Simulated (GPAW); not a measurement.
# Calculated records

```
1T-HfO2 monolayer: simulated STM images
1.0
     3.22119    0.00000    0.00000
    -1.61060    2.78963    0.00000
     0.00000    0.00000   15.97830
O Hf
2 1
Direct
  0.66667 0.33333 0.43809
  0.33333 0.66667 0.56191
  0.00000 0.00000 0.50000
# method: GPAW, PAW setups; slab in vacuum (and 1 further level or step)
# program: GPAW 26.7.0
# settings of one run: mode pw, cutoff 500 eV, PBE, k mesh (12, 12), fermi-dirac smearing, smearing width 0.05 eV, nbands 160, dipole on, probe 4.8 Å, height 3 Å, vac 7 Å, STM (-1, 1) V
# cost: 2 runs, 6.3 min in all on 1 thread of Arm Neoverse V1, shared host (the runs of this entry)
# notes: The layer’s cell and atoms come from the relaxation; spin-orbit coupling and temperature are left out.
# work function, both faces (Fermi level placed in the gap by the smearing): 6.92 eV
# ionisation energy from the upper face (highest filled level on the mesh): 7.98 eV
# electron affinity from the upper face (lowest empty Kohn-Sham level on the mesh): 3.19 eV
# dipole along the normal: -1.2e-4 e Å, near the numerical noise
```

[Logs are printed without paths, hosts, clocks, repeated set-up lines and the standing remarks that a program may print on its own settings, such as how far it seeks lower states.]

[Hosts, paths, dates, database ids (printed as entryN), source tags and the programs' standing remarks are cut or masked in the printed files.]
